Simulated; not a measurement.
# Calculated records

```
Lattice dynamics of TiGe (model cell, started as zinc blende)
1.0
     0.00000    2.92306    2.92306
     2.92306    0.00000    2.92306
     2.92306    2.92306    0.00000
Ti Ge
1 1
Direct
  0.00000 0.00000 0.00000
  0.25000 0.25000 0.25000
# method: DFT PBE, scalar-relativistic, plane waves, PAW
# program: unnamed code
# settings of one run: cutoff 420 eV, 12×12×12 k-mesh, 4×4×4 q-mesh, Gaussian occupations, smearing width 0.01 eV
# cost: 2 runs, 12 min in all on 4 threads of Arm Neoverse N1, shared host (the runs of this entry)
# notes: The structure was built from a prototype and need not be the compound’s stable phase. The program’s warnings: phonon interpolation lacks quadrupole term and vibrations at or below zero. The program warns that the interpolation holds no quadrupole term, so branches close to Γ can be off in this crystal. The starting cell was built on a prototype and not taken from a measurement, so the phase need not exist. These are harmonic frequencies at zero temperature: anharmonic shifts, linewidths and thermal expansion are left out.
# space group (within 0.01 Å): F-43m
# volume per atom: 25.0 Å³
# gap on the k-mesh: 0.246 eV
# highest optical mode at the zone centre (no LO-TO term): 243 cm⁻¹
# lowest optical zone-centre mode: 243 cm⁻¹
# lowest mode on the q mesh (acoustic modes at Γ apart): -32.6 cm⁻¹
# highest frequency on the path or at a solved wavevector: 283 cm⁻¹
# imaginary modes on the 4×4×4 q mesh: yes
```

[Logs are printed without paths, hosts, clocks, repeated set-up lines and the standing remarks that a program may print on its own settings, such as how far it seeks lower states.]

[Hosts, paths, dates, database ids (printed as entryN), source tags and the programs' standing remarks are cut or masked in the printed files.]
